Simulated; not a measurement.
# N2 on Ag(110), ontop start, 2x2 cell: photoemission fingerprints, part 3 of 4

Aim: how the adsorbate changes the work function, the valence spectrum and the core levels in N2 on Ag(110), ontop start, 2x2 cell. Spin–orbit coupling is left out of the bands throughout.

DFT, PBE, plane-wave PAW, scalar-relativistic; PAW set soft_1.

So far, work function, upper face (eV): step 2 (the clean face) 4.22; step 3 (relaxation) 4.16.

### 4. Bands by layer (continued)

The intensity has structure finer than the step of the table below, so its rows give means over 1 eV, whole bins alone (the curve runs from -26.0 to 1.38 eV). Peaks (eV: height): N K -24.1: 14.8, -9.4: 21.5, -7.5: 99.3, -6.2: 32.4; N K, E along x -24.1: 17.5, -9.4: 25.1, -7.5: 90.4, -6.2: 38.1; N K, E along y -7.5: 149; N K, E along z -24.1: 26.9, -9.4: 38.9, -7.5: 58.9, -6.2: 58.3; Ag L-beta2 -4.0: 100.0.

Shapes are the site's partial DOS without matrix elements, which overweights lines from ligand s bands. The intensity by emission energy less the core level's binding energy, zero at the Fermi level; means over each step; values in % of the unpolarised maximum:

| emission energy less the core level's binding energy (eV) | N K | N K, E along x | N K, E along y | N K, E along z | Ag L-beta2 |
| --- | --- | --- | --- | --- | --- |
| -25 | 0.307 | 0.363 | 0.00427 | 0.554 | 0.463 |
| -24 | 6.60 | 7.82 | 0.00480 | 12.0 | 0.510 |
| -23 | 0.169 | 0.199 | 0.00544 | 0.302 | 0.566 |
| -22 | 0.0397 | 0.0459 | 0.00622 | 0.0671 | 0.632 |
| -21 | 0.0220 | 0.0248 | 0.00718 | 0.0342 | 0.709 |
| -20 | 0.0169 | 0.0185 | 0.00838 | 0.0239 | 0.802 |
| -19 | 0.0156 | 0.0167 | 0.00990 | 0.0203 | 0.914 |
| -18 | 0.0162 | 0.0169 | 0.0119 | 0.0197 | 1.05 |
| -17 | 0.0181 | 0.0187 | 0.0145 | 0.0210 | 1.22 |
| -16 | 0.0215 | 0.0221 | 0.0182 | 0.0243 | 1.44 |
| -15 | 0.0270 | 0.0276 | 0.0234 | 0.0300 | 1.72 |
| -14 | 0.0359 | 0.0367 | 0.0312 | 0.0398 | 2.09 |
| -13 | 0.0515 | 0.0528 | 0.0438 | 0.0580 | 2.60 |
| -12 | 0.0831 | 0.0860 | 0.0659 | 0.0975 | 3.31 |
| -11 | 0.175 | 0.186 | 0.110 | 0.228 | 4.38 |
| -10 | 3.80 | 4.41 | 0.223 | 6.76 | 6.06 |
| -9 | 6.57 | 7.57 | 0.698 | 11.4 | 8.93 |
| -8 | 24.4 | 22.3 | 36.4 | 14.7 | 14.5 |
| -7 | 22.2 | 20.6 | 31.4 | 14.6 | 26.7 |
| -6 | 14.0 | 16.5 | 0.659 | 25.0 | 53.0 |
| -5 | 0.432 | 0.472 | 0.217 | 0.608 | 85.2 |
| -4 | 0.154 | 0.168 | 0.110 | 0.183 | 98.4 |
| -3 | 0.0887 | 0.105 | 0.0669 | 0.0944 | 78.8 |
| -2 | 0.0544 | 0.0624 | 0.0450 | 0.0559 | 42.9 |
| -1 | 0.0551 | 0.0867 | 0.0396 | 0.0389 | 22.2 |
| 0 | 0.0386 | 0.0521 | 0.0324 | 0.0300 | 12.9 |

Window up to 5.7 eV. Shell moments, by row:

| element | shell | occupied states an atom | centre of occupied part (eV) | rms width of occupied part (eV) | centre up to the window's top (eV) | rms width up to the window's top (eV) |
| --- | --- | --- | --- | --- | --- | --- |
| N | 2s | 1.577 | -15.09 | 7.918 | -14.89 | 8.111 |
| N | 2p | 3.33 | -9.001 | 4.851 | -4.847 | 6.621 |
| Ag | 5s | 1.008 | -3.381 | 2.114 | -0.8577 | 3.468 |
| Ag | 5p* | 0.116 | -2.863 | 2.172 | 3.432 | 2.23 |
| Ag | 4d | 9.886 | -4.132 | 0.9258 | -4.078 | 1.096 |

The spectra weight each projected shell by its atomic cross section (Dirac–Hartree–Slater) and angular factor, for linear light with the analyser at 10° from the polarisation. Broadening, on top of any smearing of the DOS itself: a Gaussian of 0.1 eV and a Lorentzian of 0.05 eV plus 0 times the binding energy (full widths), Fermi edge at 77 K. Each atom is damped by exp[−depth/(λ cos θ)], θ = 30° from the normal, λ from the universal curve. Curves are cut 10 eV under the photon energy, above any shell that the free atom's threshold puts out of reach, or at the lower edge of the window: 8.3 eV at 21.2 eV, 26.1 eV at 150 eV, 26.1 eV at 400 eV, 26.1 eV at 1486.7 eV and 26.1 eV at 8047.8 eV. A star in tables and legends marks shells that hold the states left over by the projection (0.9 % of the filled ones), a stand-in for orbitals that the files don't project on. Dipole terms alone, which is rough above 3 keV; no background, satellites or final-state effects.

How the area divides among the shells (%):

| shell | 21.2 eV | 150 eV | 400 eV | 1486.7 eV | 8047.8 eV |
| --- | --- | --- | --- | --- | --- |
| N 2s | 0.0 | 31.6 | 1.9 | 0.8 | 1.3 |
| N 2p | 21.5 | 24.2 | 0.4 | 0.0 | 0.0 |
| Ag 5s | 0.1 | 4.8 | 0.9 | 1.7 | 17.6 |
| Ag 4d | 78.2 | 39.4 | 96.7 | 97.4 | 80.9 |

Cross sections used, in Mb an electron:

| shell | 21.2 eV | 150 eV | 400 eV | 1486.7 eV | 8047.8 eV |
| --- | --- | --- | --- | --- | --- |
| N 2s | - | 0.12 | 0.016 | 5.8e-4 | 4.1e-6 |
| N 2p | 3.1 | 0.053 | 0.0026 | 2.8e-5 | 3.6e-8 |
| Ag 5s | 0.011 | 0.0095 | 0.0024 | 2.7e-4 | 1.0e-5 |
| Ag 4d | 1.9 | 0.038 | 0.037 | 0.0021 | 8.3e-6 |

Regions along c: top from 15.2 to 22.0 Å, middle from 10.0 to 15.2 Å, bottom from 3.5 to 9.6 Å. The top region begins above the slab's first layer, so it holds the added atoms alone, and the space between regions isn't listed.

States with weight above 0.08 nearest the zero at X of the zone, within the window kept, -7.5 to 3.1 eV (levels that the program groups as degenerate share a row):

| E (eV) | weight, total | weight, top | weight, middle | weight, bottom |
| --- | --- | --- | --- | --- |
| -3.00 | 1.00 | 0.00 | 0.51 | 0.46 |
| -2.92 | 1.00 | 0.00 | 0.63 | 0.35 |
| -2.69 | 1.00 | 0.00 | 0.59 | 0.37 |
| -2.05 | 1.00 | 0.00 | 0.49 | 0.47 |
| -1.15 | 1.00 | 0.00 | 0.54 | 0.44 |
| 0.30 | 1.00 | 0.01 | 0.56 | 0.39 |
| 0.83 | 0.99 | 0.03 | 0.44 | 0.49 |
| 1.79 | 0.85 | 0.11 | 0.37 | 0.36 |
| 2.10 | 0.19 | 0.19 | 0.00 | 0.00 |
| 2.13 | 0.39 | 0.19 | 0.13 | 0.07 |

States with weight above 0.08 nearest the zero at Y of the zone, within the window kept, -7.5 to 3.1 eV (levels that the program groups as degenerate share a row):

| E (eV) | weight, total | weight, top | weight, middle | weight, bottom |
| --- | --- | --- | --- | --- |
| -2.92 | 1.00 | 0.00 | 0.60 | 0.35 |
| -2.83 | 1.00 | 0.00 | 0.65 | 0.32 |
| -2.82 | 0.98 | 0.00 | 0.62 | 0.32 |
| -0.27 | 1.00 | 0.00 | 0.66 | 0.29 |
| -0.26 | 1.00 | 0.00 | 0.60 | 0.35 |
| 0.61 | 1.00 | 0.00 | 0.50 | 0.47 |
| 0.95 | 1.00 | 0.01 | 0.49 | 0.49 |
| 1.89 | 0.96 | 0.03 | 0.54 | 0.36 |
| 2.10 | 0.33 | 0.27 | 0.04 | 0.02 |
| 2.13 | 0.19 | 0.19 | 0.00 | 0.00 |

The largest force component on a free atom is 0.029 eV/Å, so the atoms are at rest for these settings too. At the Fermi level the DOS is 6.81 states/eV a cell.

### 5. Before relaxation

The unrelaxed cell shows how much of the result comes from relaxation.

input.yaml

```yaml
crystal:
  lattice:
    - [8.3, 0.0, 0.0]
    - [0.0, 5.8689862838, 0.0]
    - [0.0, 0.0, 23.9389862838]
  atoms:
    - { symbol: "N", position: [0.001992234, 0.0, 0.686703526] }
    - { symbol: "N", position: [0.001385422, 0.0, 0.639917919] }
    - { symbol: Ag, position: [0.0, 0.0, 0.558460836] }
    - { symbol: Ag, position: [0.5, 0.0, 0.558460836] }
    - { symbol: Ag, position: [0.0, 0.5, 0.558460836] }
    - { symbol: Ag, position: [0.5, 0.5, 0.558460836] }
    - { symbol: Ag, position: [0.25, 0.25, 0.497169745] }
    - { symbol: Ag, position: [0.75, 0.25, 0.497169745] }
    - { symbol: Ag, position: [0.25, 0.75, 0.497169745] }
    - { symbol: Ag, position: [0.75, 0.75, 0.497169745] }
    - { symbol: Ag, position: [0.0, 0.0, 0.435878655] }
    - { symbol: Ag, position: [0.5, 0.0, 0.435878655] }
    - { symbol: Ag, position: [0.0, 0.5, 0.435878655] }
    - { symbol: Ag, position: [0.5, 0.5, 0.435878655] }
    - { symbol: Ag, position: [0.25, 0.25, 0.374587565] }
    - { symbol: Ag, position: [0.75, 0.25, 0.374587565] }
    - { symbol: Ag, position: [0.25, 0.75, 0.374587565] }
    - { symbol: Ag, position: [0.75, 0.75, 0.374587565] }
    - { symbol: Ag, position: [0.0, 0.0, 0.313296474] }
    - { symbol: Ag, position: [0.5, 0.0, 0.313296474] }
    - { symbol: Ag, position: [0.0, 0.5, 0.313296474] }
    - { symbol: Ag, position: [0.5, 0.5, 0.313296474] }
kpoints:
  mp_grid: { grid: [6, 6, 1] }
scf:
  occupations: { method: fermi_dirac, width: 0.05 }
  n_extra_bands: 31
hamiltonian:
  xc: pbe
  pseudopotentials: { kind: paw, paw: { folder: soft_1 } }
output:
  forces: true
  write_potential: true
  volumetric_format: []
  dos:
    projected:
      site_lists:
        adsorbate: [0, 1]
        layer_1: [2, 3, 4, 5]
        layer_2: [6, 7, 8, 9]
        layer_3: [10, 11, 12, 13]
        other_layers: [14, 15, 16, 17, 18, 19, 20, 21]
    de: 0.05
    e_range: [-30, 12]
    method: { smearing: { sigma: 0.15, scheme: gaussian } }
  eigenstates:
    kpoints:
      - [0.0, 0.0, 0.0]
      - [-0.125, 0.0, 0.0]
      - [-0.25, 0.0, 0.0]
      - [-0.375, 0.0, 0.0]
      - [0.5, 0.0, 0.0]
      - [0.375, 0.0, 0.0]
      # [... 9 more points ...]
      - [0.0, -0.2, 0.0]
      - [0.0, -0.1, 0.0]
    e_range: [-8.0, 4.0]
    unfold:
      supercell_matrix: [[2, 0, 0], [0, 2, 0], [0, 0, 1]]
      layers:
        axis: 3
        edges: [0.146205, 0.40081, 0.412484, 0.587516, 0.599187, 0.853793]
efield:
  axis: 3
  dipole_correction: true
```

On the command line:

```bash
$ dft run input.yaml --threads 8 --pin off --max-ram 40960MiB --backend cuda --events-out ev --progress --plain --runs-dir out
```

Numbers of over 12 decimals in the logs are rounded to 6 here.

The program printed:

```text
[...]
Crystal: 22 atoms, lattice volume = 1166.130 Å³
Basis set: ecut = 420 eV, 22777 PW (Γ), exchange–correlation on 120×80×324 points (8 copies of the dense FFT grid, shifted against one another)
Bands: 226, of which v1, the nominal top of the filled ones, is band 195 counted from 1 (194 counted from 0)
Symmetry: 2 space group operations
[...]
k-points: 16 of 36 (time reversal used)
[...]
SCF iter   1: F=—  HF=-152578.992940 eV  |F-HF|=—  |Δ(HF+E_count)|=         —  Δρ=3.75e-2  dr2=1.85e1  ethr=3.10e-3  p=-0.000 e·Å  D=-4.42e-7 V/Å  ΔV_dip=0.00 eV  dr2_dipole=1.99e-1  V_vac-E_F(+/−)=4.60/4.60 eV  ⟨swp⟩=6.7  Hψ=14290  notcnv=0  defer=100
[...]
SCF iter   6: F=—  HF=-152574.283104 eV  |F-HF|=—  |Δ(HF+E_count)|=   2.72e-3  Δρ=2.26e-4  dr2=5.84e-4  ethr=1.47e-6  p=0.045 e·Å  D=6.99e-3 V/Å  ΔV_dip=-0.17 eV  dr2_dipole=1.08e-6  V_vac-E_F(+/−)=4.03/4.20 eV  ⟨swp⟩=2.0  Hψ=6533  notcnv=0  defer=290
[...]
SCF iter   8: F=—  HF=-152574.284041 eV  |F-HF|=—  |Δ(HF+E_count)|=   7.96e-3  Δρ=1.78e-5  dr2=4.80e-6  ethr=1.39e-8  p=0.044 e·Å  D=6.79e-3 V/Å  ΔV_dip=-0.16 eV  dr2_dipole=1.99e-7  V_vac-E_F(+/−)=4.03/4.20 eV  ⟨swp⟩=2.0  Hψ=6233  notcnv=0  defer=290
[...]
SCF 1 converged in 10 iterations: F = -152574.284049 eV  dr2 = 5.96e-8
[...]
SCF converged after 10 iterations
[...]
```

Elapsed: 7.1 s, on 1 × NVIDIA GB200 with 8 threads of Arm Neoverse V2, shared host; peak memory 4.3 GiB; 28 s of CPU time.

Numbers from this step:

```yaml
free_energy: -152574.2840 eV
energy_at_zero_smearing: -152574.2532 eV
smearing_term_ts: 0.06166 eV
fermi_energy: 2.348 eV
share_of_occupied_states_in_no_projected_shell: 0.0094 of the occupied states in the window
dos_at_the_fermi_level: 7.501 states/eV/cell
work_function_upper_face: 4.033 eV
work_function_lower_face: 4.196 eV
```

A(k,E), total over k along the path and E. Zero: Fermi level.

Values in eV⁻¹, 12 rows by 16 columns, each cell a mean:
```
 0.9  0.9  0.6  1.2  0.4  0.4  0.9  1.1  1.1  1.0  1.7  0.9  1.1  1.3  1.0  0.9
 1.2  1.5  1.5  0.6  0.9  1.2  0.7  1.4  1.1  2.1  0.9  0.7  1.5  1.1  1.9  1.1
 0.9  0.7  0.9  0.8  0.7  0.1  0.7  1.2  1.9  0.9  2.1  2.1  0.9  1.3  0.8  1.5
 1.0  1.3  0.4  0.1  0.1  0.6  0.6  1.0  2.3  1.7  0.2  0.1  1.7  1.0  1.0  0.2
 0.8  0.9  1.0  0.9  1.0  0.5  0.2  1.0  0.1  0.1  0.1  0.1  0.5  1.6  1.3  1.3
 1.7  0.5  0.3  0.3  0.3  0.3  1.1  0.6  0.3  0.3  0.3  0.3  0.2  0.9  2.1  1.4
 7.9  7.8  6.7  6.4  6.4  7.1  8.6  9.2  9.3  7.9  7.4  7.1  6.3  3.9  4.5  8.1
 7.9  8.9  9.7  9.8  9.1  9.6  7.8  5.9  6.1  7.8  7.3  6.1  6.8 10.1  9.9  8.1
 8.4  7.3  7.1  8.4  9.0  7.3  6.8  6.5  6.0  5.8  7.5  9.9 11.3 10.2  9.9  8.7
 5.3  5.4  5.4  4.7  4.6  5.4  5.9  6.4  6.3  6.3  5.9  5.1  3.7  3.8  4.0  5.1
 0.5  1.1  1.3  1.1  1.3  0.8  0.3  0.4  0.4  0.3  0.2  0.2  0.2  0.1  0.2  0.4
 0.3  0.3  0.4  0.7  0.4  0.3  0.3  0.3  0.3  0.3  0.3  0.3  0.3  0.3  0.3  0.3
```
Columns: k along the path (Å⁻¹) from 0 to 3.66 (not evenly spaced); rows upwards: E (eV) from -7.7 to 2.65.

Peaks of A(k,E) at the labelled points: for each region the eleven nearest the zero at most, each over 6 % of that point's highest, less those above the energy where the solved bands run out; weight and spread sum the levels within three half widths or 0.3 eV, so near peaks share levels. Peaks of the spectral function, the first 40 of 155 rows:

| point | weight on | E (eV) | A (1/eV) | weight near the peak | rms spread of levels (eV) |
| --- | --- | --- | --- | --- | --- |
| X | total | -3.4 | 11.46 | 4.927 | 0.167 |
| X | total | -3.36 | 11.59 | 5.545 | 0.183 |
| X | total | -3 | 17.17 | 6.815 | 0.156 |
| X | total | -2.74 | 8.604 | 4.23 | 0.107 |
| X | total | -1.98 | 6.309 | 0.959 | 0 |
| X | total | -1.14 | 6.38 | 1.056 | 0.033 |
| X | total | 0.22 | 6.146 | 0.985 | 0.037 |
| X | total | 0.7 | 2.556 | 0.44 | 0.079 |
| X | total | 1.12 | 4.429 | 0.686 | 0 |
| X | total | 1.46 | 2.356 | 0.354 | 0.004 |
| X | total | 2.1 | 4.987 | 0.791 | 0.009 |
| X | top | -3.04 | 0.105 | 0.045 | 0.193 |
| X | top | -2.74 | 0.194 | 0.039 | 0.106 |
| X | top | -1.26 | 0.188 | 0.063 | 0.066 |
| X | top | -1.14 | 0.269 | 0.063 | 0.066 |
| X | top | 0.22 | 0.379 | 0.088 | 0.097 |
| X | top | 0.42 | 0.255 | 0.178 | 0.21 |
| X | top | 0.7 | 0.586 | 0.141 | 0.131 |
| X | top | 1.14 | 0.122 | 0.011 | 0 |
| X | top | 1.46 | 1.741 | 0.279 | 0.004 |
| X | top | 2.1 | 1.369 | 0.228 | 0.015 |
| X | middle | -3.4 | 6.522 | 2.845 | 0.163 |
| X | middle | -3.36 | 6.529 | 3.255 | 0.179 |
| X | middle | -3.28 | 6.174 | 3.52 | 0.16 |
| X | middle | -3 | 9.076 | 3.789 | 0.162 |
| X | middle | -2.74 | 4.643 | 2.177 | 0.11 |
| X | middle | -1.98 | 2.982 | 0.451 | 0 |
| X | middle | -1.14 | 3.16 | 0.517 | 0.03 |
| X | middle | 0.22 | 2.932 | 0.458 | 0.013 |
| X | middle | 0.7 | 0.867 | 0.136 | 0.035 |
| X | middle | 1.12 | 0.8 | 0.121 | 0 |
| X | middle | 2.1 | 1.513 | 0.236 | 0.003 |
| X | bottom | -3.8 | 5.219 | 2.065 | 0.151 |
| X | bottom | -3.64 | 3.921 | 2.424 | 0.201 |
| X | bottom | -3.36 | 4.602 | 2.088 | 0.189 |
| X | bottom | -2.98 | 7.65 | 2.742 | 0.141 |
| X | bottom | -2.74 | 3.41 | 1.877 | 0.101 |
| X | bottom | -1.98 | 3.026 | 0.463 | 0 |
| X | bottom | -1.14 | 2.702 | 0.434 | 0.024 |
| X | bottom | 0.22 | 2.541 | 0.394 | 0 |

From the Fermi level. The planar mean, electrostatic potential by z:

z (Å), planar mean, electrostatic potential (eV) and a bar from the least value:
```
        0       4.11 ##############################
        1       4.18 ##############################
        2       4.20 ##############################
        3       4.20 ##############################
        4       4.19 ##############################
        5       4.15 ##############################
        6       3.62 ############################
        7      -3.00 #######
        8      -5.05 #
        9      -5.04 #
       10      -5.26 
       11      -5.28 
       12      -5.05 #
       13      -5.12 #
       14      -1.97 ##########
       15       2.29 ########################
       16       2.55 #########################
       17       3.36 ###########################
       18       4.02 #############################
       19       4.03 #############################
       20       4.03 #############################
       21       4.03 #############################
       22       4.03 #############################
       23       4.05 ##############################
```

Levels are drawn here with a half width of 0.05 eV, so heights of A(k,E) don't compare between steps with other widths.

The two runs compared:

| quantity | this run | base run | difference |
| --- | --- | --- | --- |
| work function, upper face (eV) | 4.0331 | 4.1368 | -0.104 |
| work function, lower face (eV) | 4.1955 | 4.1329 | 0.0626 |
| DOS at the Fermi level (states/eV/cell) | 7.5013 | 6.8144 | 0.687 |

One result that differs is the work function, upper face, 4.03 eV against 4.14 eV.

### 6. Z+1 stand-in on atom 1

System of this step: Ag20NO. The cell holds 22 atoms: 1 O, 1 N and 20 Ag. Cell: a = 8.300 Å, b = 5.869 Å, c = 23.939 Å, α = 90.0°, β = 90.0°, γ = 90.0°. It derives from Ag. Regions: ad, 2 atoms (1 O and 1 N); L1, 4 atoms (4 Ag); L2, 4 atoms (4 Ag); L3, 4 atoms (4 Ag); rest, 8 atoms (8 Ag). Vacuum lies along c.

An atom with a screened core hole acts much like the next element, so total energies with that element on different sites give core-level shifts.

input.yaml

```yaml
crystal:
  lattice:
    - [8.3, 0.0, 0.0]
    - [0.0, 5.8689862838, 0.0]
    - [0.0, 0.0, 23.9389862838]
  atoms:
    - { symbol: O, position: [0.1091984788, 0.0, 0.7515301547] }
    - { symbol: "N", position: [0.025768144, 0.0, 0.7157202495] }
    - { symbol: Ag, position: [8.8707e-06, 0.0, 0.5554273171] }
    - { symbol: Ag, position: [0.5000094188, 0.0, 0.5552876902] }
    - { symbol: Ag, position: [-2.32676e-05, 0.5, 0.5552400433] }
    - { symbol: Ag, position: [0.5000446959, 0.5, 0.5552813251] }
    - { symbol: Ag, position: [0.2499565987, 0.2499370338, 0.4991578243] }
    - { symbol: Ag, position: [0.7500329221, 0.2499448516, 0.4991139892] }
    - { symbol: Ag, position: [0.2499565987, 0.7500629662, 0.4991578243] }
    - { symbol: Ag, position: [0.7500329221, 0.7500551484, 0.4991139892] }
    - { symbol: Ag, position: [0.0, 0.0, 0.435878655] }
    - { symbol: Ag, position: [0.5, 0.0, 0.435878655] }
    - { symbol: Ag, position: [0.0, 0.5, 0.435878655] }
    - { symbol: Ag, position: [0.5, 0.5, 0.435878655] }
    - { symbol: Ag, position: [0.25, 0.25, 0.374587565] }
    - { symbol: Ag, position: [0.75, 0.25, 0.374587565] }
    - { symbol: Ag, position: [0.25, 0.75, 0.374587565] }
    - { symbol: Ag, position: [0.75, 0.75, 0.374587565] }
    - { symbol: Ag, position: [0.0, 0.0, 0.313296474] }
    - { symbol: Ag, position: [0.5, 0.0, 0.313296474] }
    - { symbol: Ag, position: [0.0, 0.5, 0.313296474] }
    - { symbol: Ag, position: [0.5, 0.5, 0.313296474] }
kpoints:
  mp_grid: { grid: [6, 6, 1] }
scf:
  occupations: { method: fermi_dirac, width: 0.05 }
  n_extra_bands: 19
hamiltonian:
  xc: pbe
  pseudopotentials: { kind: paw, paw: { folder: soft_1 } }
output:
  forces: true
  write_potential: true
  volumetric_format: []
efield:
  axis: 3
  dipole_correction: true
```

The program printed:

```text
[...]
Crystal: 22 atoms, lattice volume = 1166.130 Å³
Basis set: ecut = 420 eV, 22777 PW (Γ), exchange–correlation on 120×80×324 points (8 copies of the dense FFT grid, shifted against one another)
Bands: 215, of which v1, the nominal top of the filled ones, is band 196 counted from 1 (195 counted from 0)
Symmetry: 2 space group operations
[...]
k-points: 16 of 36 (time reversal used)
[...]
SCF iter   1: F=—  HF=-152758.716810 eV  |F-HF|=—  |Δ(HF+E_count)|=         —  Δρ=3.86e-2  dr2=2.46e1  ethr=3.10e-3  p=-0.000 e·Å  D=-2.31e-7 V/Å  ΔV_dip=0.00 eV  dr2_dipole=3.29e0  V_vac-E_F(+/−)=4.70/4.70 eV  ⟨swp⟩=6.4  Hψ=13793  notcnv=0  defer=11
[...]
SCF iter   6: F=—  HF=-152754.591681 eV  |F-HF|=—  |Δ(HF+E_count)|=   8.89e-3  Δρ=2.00e-3  dr2=7.84e-2  ethr=2.29e-5  p=0.101 e·Å  D=1.57e-2 V/Å  ΔV_dip=-0.38 eV  dr2_dipole=1.13e-2  V_vac-E_F(+/−)=3.77/4.15 eV  ⟨swp⟩=2.0  Hψ=4948  notcnv=0  defer=112
[...]
SCF 1 converged in 17 iterations: F = -152754.587528 eV  dr2 = 8.07e-8
[...]
SCF converged after 17 iterations
[...]
```

Wall time 4.2 s (1 × NVIDIA GB200 with 8 threads); peak memory 1.9 GiB; 17 s of CPU time.

This run has no spin polarisation although its electron count is odd.

This step gave:

```yaml
free_energy: -152754.5875 eV
energy_at_zero_smearing: -152754.5096 eV
smearing_term_ts: 0.1559 eV
fermi_energy: 2.493 eV
```

### 7. Z+1 stand-in on atom 2

System of this step: Ag20NO. The cell holds 22 atoms: 1 N, 1 O and 20 Ag. Its edges and angles: a = 8.300 Å, b = 5.869 Å, c = 23.939 Å, α = 90.0°, β = 90.0°, γ = 90.0°. It derives from Ag. Regions: ad, 2 atoms (1 N and 1 O); L1, 4 atoms (4 Ag); L2, 4 atoms (4 Ag); L3, 4 atoms (4 Ag); rest, 8 atoms (8 Ag). Vacuum lies along c.

The same swap on atom 2.

Changes to input.yaml since step 6:

```diff
@@ -6,4 +6,4 @@
   atoms:
-    - { symbol: O, position: [0.1091984788, 0.0, 0.7515301547] }
-    - { symbol: "N", position: [0.025768144, 0.0, 0.7157202495] }
+    - { symbol: "N", position: [0.1091984788, 0.0, 0.7515301547] }
+    - { symbol: O, position: [0.025768144, 0.0, 0.7157202495] }
     - { symbol: Ag, position: [8.8707e-06, 0.0, 0.5554273171] }
```

The program printed:

```text
[...]
Crystal: 22 atoms, lattice volume = 1166.130 Å³
Basis set: ecut = 420 eV, 22777 PW (Γ), exchange–correlation on 120×80×324 points (8 copies of the dense FFT grid, shifted against one another)
Bands: 215, of which v1, the nominal top of the filled ones, is band 196 counted from 1 (195 counted from 0)
Symmetry: 2 space group operations
[...]
k-points: 16 of 36 (time reversal used)
[...]
SCF iter   1: F=—  HF=-152758.678535 eV  |F-HF|=—  |Δ(HF+E_count)|=         —  Δρ=3.83e-2  dr2=2.40e1  ethr=3.10e-3  p=-0.000 e·Å  D=-2.64e-7 V/Å  ΔV_dip=0.00 eV  dr2_dipole=3.34e0  V_vac-E_F(+/−)=4.69/4.69 eV  ⟨swp⟩=6.2  Hψ=13713  notcnv=0  defer=15
[...]
SCF iter   6: F=—  HF=-152754.569045 eV  |F-HF|=—  |Δ(HF+E_count)|=   4.98e-3  Δρ=2.02e-3  dr2=5.56e-2  ethr=2.00e-5  p=0.014 e·Å  D=2.17e-3 V/Å  ΔV_dip=-0.05 eV  dr2_dipole=2.07e-3  V_vac-E_F(+/−)=4.10/4.15 eV  ⟨swp⟩=2.0  Hψ=5277  notcnv=0  defer=113
[...]
SCF 1 converged in 19 iterations: F = -152754.562322 eV  dr2 = 9.03e-9
[...]
SCF converged after 19 iterations
[...]
```

Wall time 5.2 s (1 × NVIDIA GB200 with 8 threads); peak memory 1.8 GiB; 17 s of CPU time.

Numbers from this step:

```yaml
free_energy: -152754.5623 eV
energy_at_zero_smearing: -152754.4811 eV
smearing_term_ts: 0.1624 eV
fermi_energy: 2.431 eV
```

(Continued in part 4 of 4.)

[Logs are printed without paths, hosts, clocks, repeated set-up lines and the standing remarks that a program may print on its own settings, such as how far it seeks lower states.]

[Hosts, paths, dates, database ids (printed as entryN), source tags and the programs' standing remarks are cut or masked in the printed files.]

[Maps of the electrostatic potential energy from the program leave out the sawtooth potential of an applied field or a dipole correction, so their vacuum need not be flat; work functions include it.]
